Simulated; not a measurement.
## Cs2TcBr6 (started from the K2PtCl6 type) (Fm-3m): how robust is the cRPA U?

Wanted: the sensitivity and cost of U and J for Cs2TcBr6 (started from the K2PtCl6 type) (Fm-3m).

Program: an electronic-structure code. Level of theory: constrained RPA on LDA, plane waves, PAW. Results are calculated unless marked as measured.

The structure was built from a prototype and need not be the compound's stable phase.

## 1. The starting structure

The structure is cubic, space group Fm-3m (No. 225). The conventional cell has a = 10.185 Å, b = 10.185 Å, c = 10.185 Å, α = 90.00°, β = 90.00°, γ = 90.00°. Cs has 12 Br at 3.60 Å nearest. Nearest to Tc lie 6 Br at 2.48 Å. Br has 1 Tc at 2.48 Å and 4 Cs at 3.60 Å nearest. Farther neighbours and most contacts between anions are not listed.

The structure was relaxed with LDA. The structure type comes from a generator and need not be one that this composition takes. The structure was generated from a model, not taken from a measurement. The runs that relaxed it are not among those shown. The program's search for lower electronic states was switched off, so nothing shows that the state found is the lowest. Spin-orbit coupling is left out unless a step names it. The default PAW set here is soft_2. Its files were made with PBE.

## 2. Base: Tc t2g, bands v2 to c1, 2×2×2 mesh, medium accuracy

Constrained RPA screens the interaction with every transition except those inside the target bands, which a later many-body model would treat itself.

input.yaml reads:

```yaml
crystal:
  lattice:
    - [5.09259338, 0.0, 5.09259338]
    - [5.09259338, 5.09259338, 0.0]
    - [0.0, 5.09259338, 5.09259338]
  atoms:
    - { symbol: Cs, position: [0.25, 0.25, 0.25] }
    - { symbol: Cs, position: [0.75, 0.75, 0.75] }
    - { symbol: Tc, position: [0.0, 0.0, 0.0] }
    - { symbol: Br, position: [0.2430326416, 0.2430326416, 0.7569673584] }
    - { symbol: Br, position: [0.7569673584, 0.7569673584, 0.2430326416] }
    - { symbol: Br, position: [0.2430326416, 0.7569673584, 0.2430326416] }
    - { symbol: Br, position: [0.7569673584, 0.2430326416, 0.7569673584] }
    - { symbol: Br, position: [0.7569673584, 0.2430326416, 0.2430326416] }
    - { symbol: Br, position: [0.2430326416, 0.7569673584, 0.7569673584] }
kpoints:
  mp_grid: { grid: [4, 4, 4] }
hamiltonian:
  xc: lda
scf:
  occupations: { method: gaussian, width: 0.08 }
  n_extra_bands: 19
  max_iter: 150
  lower_state_search: "off"
output:
  crpa:
    kmesh: [2, 2, 2]
    target_bands: [v2, c1]
    projections: [{ species: Tc, l: d, shell: 4, orbitals: [dxz, dyz, dxy] }]
  local_orbitals:
    kmesh: [4, 4, 4]
    orbitals: [{ species: Tc, l: d, shell: 4, orbitals: [dxz, dyz, dxy] }]
    window: { bands: [v2, c1] }
    seedname: lo
```

On the command line:

```console
dft run input.yaml --threads 4 --pin off --max-ram 14745MiB --backend cpu --events-out ev --progress --plain --runs-dir out
```

Numbers of over 12 decimals in the logs are rounded to 6 here.

What it wrote:

```text
scf.n_extra_bands = 19 over 38 filled bands (N_el = 75.0): the run solves 57 bands
Engine: dft, aarch64-unknown-linux-gnu
Pseudopotentials: kind: paw
Pseudopotential: Cs, paw, valence charge 9, recommended cutoff 420 eV (normal), Cs.paw
Pseudopotential: Tc, paw, valence charge 15, recommended cutoff 500 eV (normal), Tc.paw
Pseudopotential: Br, paw, valence charge 7, recommended cutoff 420 eV (normal), Br.paw
Functional definition: SPW92
  exchange = slater_x
  correlation = pw_c
Crystal: 9 atoms, lattice volume = 264.148 Å³
Basis set: ecut = 500 eV, 6735 PW (Γ)
Bands: 57, of which v1, the nominal top of the filled ones, is band 38 counted from 1 (37 counted from 0)
Symmetry: 48 space group operations
Space group: Fm-3m (ITA 225), of the structure as read, at distance tolerance 6.4e-5 Å
k-points: 8 of 64
Non-local potential: Cs, projectors of the file, l = 0: 3, l = 1: 2, l = 2: 2, l = 3: 2
Non-local potential: Tc, projectors of the file, l = 0: 3, l = 1: 3, l = 2: 2, l = 3: 2
Non-local potential: Br, projectors of the file, l = 0: 2, l = 1: 2, l = 2: 2
PAW form: soft (Blöchl's): semilocal exchange-correlation on the pseudo side does not see the compensation charge
PAW frozen core: Cs, regenerated for the run's functional, and the local potential with it (the file was generated under x = pbe(κ = 0.804, μ = 0.219515), c = pbe(β = 0.066725))
PAW frozen core: Tc, regenerated for the run's functional, and the local potential with it (the file was generated under x = pbe(κ = 0.804, μ = 0.219515), c = pbe(β = 0.066725))
PAW frozen core: Br, regenerated for the run's functional, and the local potential with it (the file was generated under x = pbe(κ = 0.804, μ = 0.219515), c = pbe(β = 0.066725))
PAW one-centre angular grid: Cs, 194 points (default); XC on 64 Gauss nodes
PAW one-centre angular grid: Tc, 590 points (default); XC on 64 Gauss nodes
PAW one-centre angular grid: Br, 110 points (default); XC on 64 Gauss nodes
Initial density: superposition of atomic densities (chi_scale 0.1, normalization cell, long waves kept (reshape's long-wave potential 0.00 eV rms))
Initial wavefunctions: pseudopotential atomic-orbital guess
Functional: x = slater, c = lda
SCF iter   1: F=—  HF=-32468.696083 eV  |F-HF|=—  |Δ(HF+E_count)|=         —  Δρ=7.23e-2  dr2=3.74e1  ethr=3.10e-3  ⟨swp⟩=8.1  Hψ=2342  notcnv=0  defer=37
preconditioner: auto → Kerker (q_TF=auto, 2.212 Å⁻¹)  [metal: Δε(μ)=0.030 eV  Ē_g=11.393 eV  σ=0.080 eV  W_gap=0.21  n_scr=58 (ndim 8)  ℏωp=18.1 eV  f_vac=0.000  D(μ)=24.04/eV (n_scr^D=306)]
SCF iter   2: F=—  HF=-32465.846360 eV  |F-HF|=—  |Δ(HF+E_count)|=    2.85e0  Δρ=3.83e-2  dr2=1.18e1  ethr=3.10e-3  ⟨swp⟩=2.9  Hψ=702  notcnv=0  defer=93
[...]
SCF iter   8: F=—  HF=-32463.550174 eV  |F-HF|=—  |Δ(HF+E_count)|=   1.33e-4  Δρ=6.05e-5  dr2=1.60e-5  ethr=1.12e-6  ⟨swp⟩=2.1  Hψ=485  notcnv=0  defer=88
SCF iter   9: F=—  HF=-32463.550172 eV  |F-HF|=—  |Δ(HF+E_count)|=   2.35e-6  Δρ=1.00e-5  dr2=6.80e-7  ethr=2.13e-8  ⟨swp⟩=2.4  Hψ=670  notcnv=0  defer=88
SCF iter  10: F=-32463.550172 eV  HF=-32463.550172 eV  |F-HF|=1.73e-8  |Δ(HF+E_count)|=   2.59e-8  Δρ=2.13e-6  dr2=4.01e-8  ethr=1.33e-10  ⟨swp⟩=16.4  Hψ=2573  notcnv=0
SCF 1 converged in 10 iterations: F = -32463.550172 eV  dr2 = 4.01e-8
[...]
NSCF: frozen V_eff on 11 k-points
NSCF: frozen V_eff on 3 k-points
[...]
cRPA screening: q 1/8
cRPA screening: q 2/8
cRPA screening: q 6/8 (q-point 4)
SCF converged after 10 iterations
Free energy (F): -32463.550172 eV
Harris-Foulkes:  -32463.550172 eV  (|F-HF|=1.73e-8)
Internal energy: -32463.508935 eV  (E = F + TS)
E sigma→0 (E₀):  -32463.529553 eV
Entropy (-TS):   -0.041237 eV (-4.582 meV/atom)
Fermi energy:    5.522895 eV
--- Per-component energies (eV) ---
  E_band       = -402.831448
  E_kinetic    = 1715.052939
  E_local      = -4337.061440  (includes V_loc(G=0)·N_el)
  E_nonlocal   = 790.077364
  E_hartree    = 1425.772885
  E_xc         = -2151.830434
  E_vxc        = -1178.017722  (∫ρ·V_xc dr)
  E_paw        = -25934.572996  (= ΣΔE_a)
  E_vpaw       = -244.419625  (= ΣTr[D̂ρ^β])
  E_aug_tail   = 0.000006  (compensation charges beyond the density's cutoff)
  E_ewald      = -3973.239160
  E_core_change = 2.291901  (= ΣΔE_core)
  E_smearing   = -0.041237  (= −TS)
  E_closure    = -0.000000  (closes the sum)
  Σ components = -32463.550172   (vs F -32463.550172, Δ=0.00e0)
--- Band table (eV; the first three rows and the last of 8) ---
  k-point 0: bands = [... 34 lower, 4.5603, 4.5603, 5.2956, 5.2956, 5.2956, 8.4336, 8.4336, 9.6223, ... 15 higher]
  k-point 1: bands = [... 34 lower, 4.3064, 4.3947, 5.3498, 5.4377, 5.4377, 8.1853, 8.1853, 10.1629, ... 15 higher]
  k-point 2: bands = [... 34 lower, 4.2390, 4.2390, 5.3566, 5.5197, 5.5197, 8.0083, 8.0083, 11.1092, ... 15 higher]
  k-point 7: bands = [... 34 lower, 4.1082, 4.1082, 5.4969, 5.4969, 5.7899, 7.4493, 8.1038, 11.8219, ... 15 higher]
--- cRPA (band scheme, projected local orbitals): target bands 37..39 (1-based), 3 Wannier function(s), 2×2×2 mesh, 78 bands' worth read of 83 solved, ecut_chi 136.0 eV, v(q+G=0) probe_charge, pair densities all_electron ---
  bands read: the sum over 78 bands ends inside a degenerate multiplet in 8 slots, whose members it reads at an even weight; the widest, k=0: bands 78 to 80 (counted from 1) at 1/3 each
  χ-basis size per q: N_G = 941..960
  window electrons = 3.0000, filled by tetrahedron_uncorrected; constrained ε̄⁻¹(q = 0, 0) head = 0.189870; min gauge Gram eig = 0.6368
  Kanamori averages over each shell's own Wannier functions (sites counted from 0, functions from 1):
    Site 2, 4D, 3 of 5 d orbitals (Wannier functions 1, 2, 3; wannier90's mr 2, 3, 5):
      screened: U = 2.4394 eV, U' = 1.9057 eV, J = 0.2280 eV
      screened, to within: U = 9.0e-3 eV, U' = 9.0e-3 eV, J = 9.5e-4 eV
      bare: V = 10.3595 eV, V' = 9.5623 eV, J = 0.3359 eV
  Hermiticity witness max|P − P†| over intra, direct and exchange elements: 5.33e-15 eV (screened), 5.46e-27 eV (bare)
  Reality witness max|Im| over intra, direct and exchange elements: 4.18e-17 eV (screened), 1.53e-16 eV (bare)
```

Wall time 52 s (4 threads of Arm Neoverse V1, shared host); peak memory 1.3 GiB.

In the SCF lines HF is the Harris–Foulkes energy and dr2 the Hartree energy of the density residual, in eV; the loop may stop once dr2 is under the threshold and the program's other checks hold. Hψ counts applications of the Hamiltonian.

This step gave:

```
U                                                 : 2.439 eV
U prime (inter-orbital)                           : 1.906 eV
J                                                 : 0.2280 eV
bare V                                            : 10.36 eV
bare J                                            : 0.3359 eV
stated bound on U                                 : 0.008954 eV
U over bare V                                     : 0.2355
electrons in the window                           : 3.000
head of the constrained inverse dielectric matrix : 0.1899
least eigenvalue of the projection's overlap      : 0.6368
target functions                                  : 3
bands in the sums                                 : 78
r.m.s. miss of the model bands                    : 0.004528 eV
width of the target bands                         : 0.7023 eV
weight of the projected orbitals in the window    : 0.6673
```

On the Tc t2g shell, screening brings the on-site interaction from 10.4 eV down to U = 2.44 eV.

## 3. Changed: 4×4×4 mesh

input.yaml: that of step 2 with these lines changed.

```diff
@@ -26,9 +26,4 @@
   crpa:
-    kmesh: [2, 2, 2]
+    kmesh: [4, 4, 4]
     target_bands: [v2, c1]
     projections: [{ species: Tc, l: d, shell: 4, orbitals: [dxz, dyz, dxy] }]
-  local_orbitals:
-    kmesh: [4, 4, 4]
-    orbitals: [{ species: Tc, l: d, shell: 4, orbitals: [dxz, dyz, dxy] }]
-    window: { bands: [v2, c1] }
-    seedname: lo
```

What it wrote:

```text
[...]
Crystal: 9 atoms, lattice volume = 264.148 Å³
Basis set: ecut = 500 eV, 6735 PW (Γ)
Bands: 57, of which v1, the nominal top of the filled ones, is band 38 counted from 1 (37 counted from 0)
Symmetry: 48 space group operations
[...]
k-points: 8 of 64
[...]
SCF iter   1: F=—  HF=-32468.696083 eV  |F-HF|=—  |Δ(HF+E_count)|=         —  Δρ=7.23e-2  dr2=3.74e1  ethr=3.10e-3  ⟨swp⟩=8.1  Hψ=2342  notcnv=0  defer=37
[...]
SCF iter  10: F=-32463.550172 eV  HF=-32463.550172 eV  |F-HF|=1.73e-8  |Δ(HF+E_count)|=   2.59e-8  Δρ=2.13e-6  dr2=4.01e-8  ethr=1.33e-10  ⟨swp⟩=16.4  Hψ=2573  notcnv=0
SCF 1 converged in 10 iterations: F = -32463.550172 eV  dr2 = 4.01e-8
[...]
NSCF: frozen V_eff on 8 k-points
[...]
cRPA screening: q 1/64
cRPA screening: q 2/64
cRPA screening: q 10/64 (q-point 3)
cRPA screening: q 14/64 (q-point 6)
cRPA screening: q 20/64 (q-point 7)
cRPA screening: q 44/64 (q-point 8)
cRPA screening: q 56/64 (q-point 11)
cRPA screening: q 59/64 (q-point 28)
SCF converged after 10 iterations
Free energy (F): -32463.550172 eV
[...]
Internal energy: -32463.508935 eV  (E = F + TS)
E sigma→0 (E₀):  -32463.529553 eV
Entropy (-TS):   -0.041237 eV (-4.582 meV/atom)
Fermi energy:    5.522895 eV
[...]
--- Band table (eV; the first three rows and the last of 8) ---
  k-point 0: bands = [... 34 lower, 4.5603, 4.5603, 5.2956, 5.2956, 5.2956, 8.4336, 8.4336, 9.6223, ... 15 higher]
  k-point 1: bands = [... 34 lower, 4.3064, 4.3947, 5.3498, 5.4377, 5.4377, 8.1853, 8.1853, 10.1629, ... 15 higher]
  k-point 2: bands = [... 34 lower, 4.2390, 4.2390, 5.3566, 5.5197, 5.5197, 8.0083, 8.0083, 11.1092, ... 15 higher]
  k-point 7: bands = [... 34 lower, 4.1082, 4.1082, 5.4969, 5.4969, 5.7899, 7.4493, 8.1038, 11.8219, ... 15 higher]
[...]
χ-basis size per q: N_G = 941..960
[...]
Site 2, 4D, 3 of 5 d orbitals (Wannier functions 1, 2, 3; wannier90's mr 2, 3, 5):
      screened: U = 2.2863 eV, U' = 1.7777 eV, J = 0.2169 eV
      screened, to within: U = 7.6e-3 eV, U' = 7.6e-3 eV, J = 8.4e-4 eV
      bare: V = 9.9696 eV, V' = 9.1964 eV, J = 0.3229 eV
[...]
```

Elapsed: 6.8 min, on 4 threads; peak memory 1.9 GiB.

This step gave:

```yaml
u: 2.286 eV
u_prime_inter_orbital: 1.778 eV
j: 0.2169 eV
bare_v: 9.970 eV
bare_j: 0.3229 eV
stated_bound_on_u: 0.007575 eV
u_over_bare_v: 0.2293
electrons_in_the_window: 3.000
head_of_the_constrained_inverse_dielectric_matrix: 0.2389
least_eigenvalue_of_the_projection_s_overlap: 0.6349
target_functions: 3
bands_in_the_sums: 78
width_of_the_target_bands: 0.7023 eV
weight_of_the_projected_orbitals_in_the_window: 0.6673
```

On the Tc t2g shell, screening brings the on-site interaction from 10.0 eV down to U = 2.29 eV.

## 4. Changed: sums over states

input.yaml: that of step 3 with these lines changed.

```diff
@@ -26,4 +26,7 @@
   crpa:
-    kmesh: [4, 4, 4]
+    kmesh: [2, 2, 2]
     target_bands: [v2, c1]
     projections: [{ species: Tc, l: d, shell: 4, orbitals: [dxz, dyz, dxy] }]
+    accuracy: sum_over_states
+    n_empty_bands: 152
+    ecut_chi: 70
```

What it wrote:

```text
[...]
Crystal: 9 atoms, lattice volume = 264.148 Å³
Basis set: ecut = 500 eV, 6735 PW (Γ)
Bands: 57, of which v1, the nominal top of the filled ones, is band 38 counted from 1 (37 counted from 0)
Symmetry: 48 space group operations
[...]
k-points: 8 of 64
[...]
χ-basis size per q: N_G = 339..344
[...]
U and J over all bands: no bound (output.crpa.accuracy: sum_over_states); those below are of the sums over the bands read on the sphere of ecut_chi, with what the atoms add
[...]
Site 2, 4D, 3 of 5 d orbitals (Wannier functions 1, 2, 3; wannier90's mr 2, 3, 5):
      screened: U = 2.4877 eV, U' = 1.8962 eV, J = 0.2547 eV
      bare: V = 10.3595 eV, V' = 9.5623 eV, J = 0.3359 eV
[...]
[key lines of the parts left out:]
SCF converged after 10 iterations
Free energy (F): -32463.550172 eV
Fermi energy:    5.522895 eV
```

The job ended after 15 s (4 threads; peak memory 1.2 GiB; 55 s of CPU time).

This variant gives U = 2.49 eV against 2.44 eV. It is a finite sum over empty states with no bound on its error and stays out of the table below.

## 5. Changed: sums over states on smooth products

input.yaml: that of step 4 with these lines changed.

```diff
@@ -30,3 +30,4 @@
     accuracy: sum_over_states
-    n_empty_bands: 152
-    ecut_chi: 70
+    pair_densities: pseudo
+    n_empty_bands: 76
+    ecut_chi: 136
```

What it wrote:

```text
[...]
Crystal: 9 atoms, lattice volume = 264.148 Å³
Basis set: ecut = 500 eV, 6735 PW (Γ)
Bands: 57, of which v1, the nominal top of the filled ones, is band 38 counted from 1 (37 counted from 0)
Symmetry: 48 space group operations
[...]
k-points: 8 of 64
[...]
k-point 2: bands = [... 34 lower, 4.2390, 4.2390, 5.3566, 5.5197, 5.5197, 8.0083, 8.0083, 11.1092, ... 15 higher]
  k-point 7: bands = [... 34 lower, 4.1082, 4.1082, 5.4969, 5.4969, 5.7899, 7.4493, 8.1038, 11.8219, ... 15 higher]
[...]
χ-basis size per q: N_G = 941..960
[...]
Site 2, 4D, 3 of 5 d orbitals (Wannier functions 1, 2, 3; wannier90's mr 2, 3, 5):
      screened: U = 2.5799 eV, U' = 1.9261 eV, J = 0.2737 eV
      bare: V = 10.3595 eV, V' = 9.5623 eV, J = 0.3359 eV
[...]
[key lines of the parts left out:]
SCF converged after 10 iterations
Free energy (F): -32463.550172 eV
Fermi energy:    5.522895 eV
```

Elapsed: 10 s, on 4 threads; peak memory 0.85 GiB; 39 s of CPU time.

This variant gives U = 2.58 eV against 2.44 eV. It is a finite sum over empty states with no bound on its error and stays out of the table below.

(Continued in part 2 of 2.)

[Paths, hosts, dates, memory and timing lines, banners, echoed tables and standing remarks are left out of the program output.]

[Logs are printed without paths, hosts, clocks, repeated set-up lines and the standing remarks that a program may print on its own settings, such as how far it seeks lower states.]

[Runs of the session that timed out or met a known fault of the program may be left out.]

[Hosts, paths, dates, database ids (printed as entryN), source tags and the programs' standing remarks are cut or masked in the printed files.]
